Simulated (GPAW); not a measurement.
**Cr2N(OH)2 MXene monolayer in an electric field**

The cell holds 7 atoms: 2 H, 2 O, 2 Cr and 1 N. Cell: a = 2.973 Å, b = 2.973 Å, c = 22.593 Å, α = 90.0°, β = 90.0°, γ = 120.0°. Vacuum lies along c.

* method: GPAW, PAW setups; slab in vacuum (and 2 further levels or steps)
* program: GPAW 26.7.0
* settings of one run: mode pw, cutoff 500 eV, PBE, k mesh (12, 12), fermi-dirac smearing, smearing width 0.05 eV, nbands 160, dipole on, probe 5.8 Å, vac 8 Å, collinear spin, starting moments 0 0 2 0 2 0 0 μB
* cost: 10 runs, 4.3 h in all on 1 thread of Arm Neoverse V1, shared host (the runs of this entry)
* notes: One magnetic start was tried; another order may lie lower. The layer’s cell and atoms come from the relaxation; spin-orbit coupling and temperature are left out.
* work function, upper and lower face: 2.079 and 2.090 eV
* dipole along the normal: 8.1e-4 e Å, near the numerical noise
* induced dipole per field: 0.537 e Å per V/Å
* out-of-plane polarisability per area, α/(ε0 A): 12.7 Å

The field induces 0.537 e Å per V/Å, a polarisable thickness α/(ε0 A) of 12.7 Å beside 6.59 Å between the outermost nuclei. A perfect conductor would give the distance between its two image planes; a dielectric of thickness t gives t(1 - 1/ε). The induced dipole is linear in the field over this range.

[Hosts, paths, dates, database ids (printed as entryN), source tags and the programs' standing remarks are cut or masked in the printed files.]
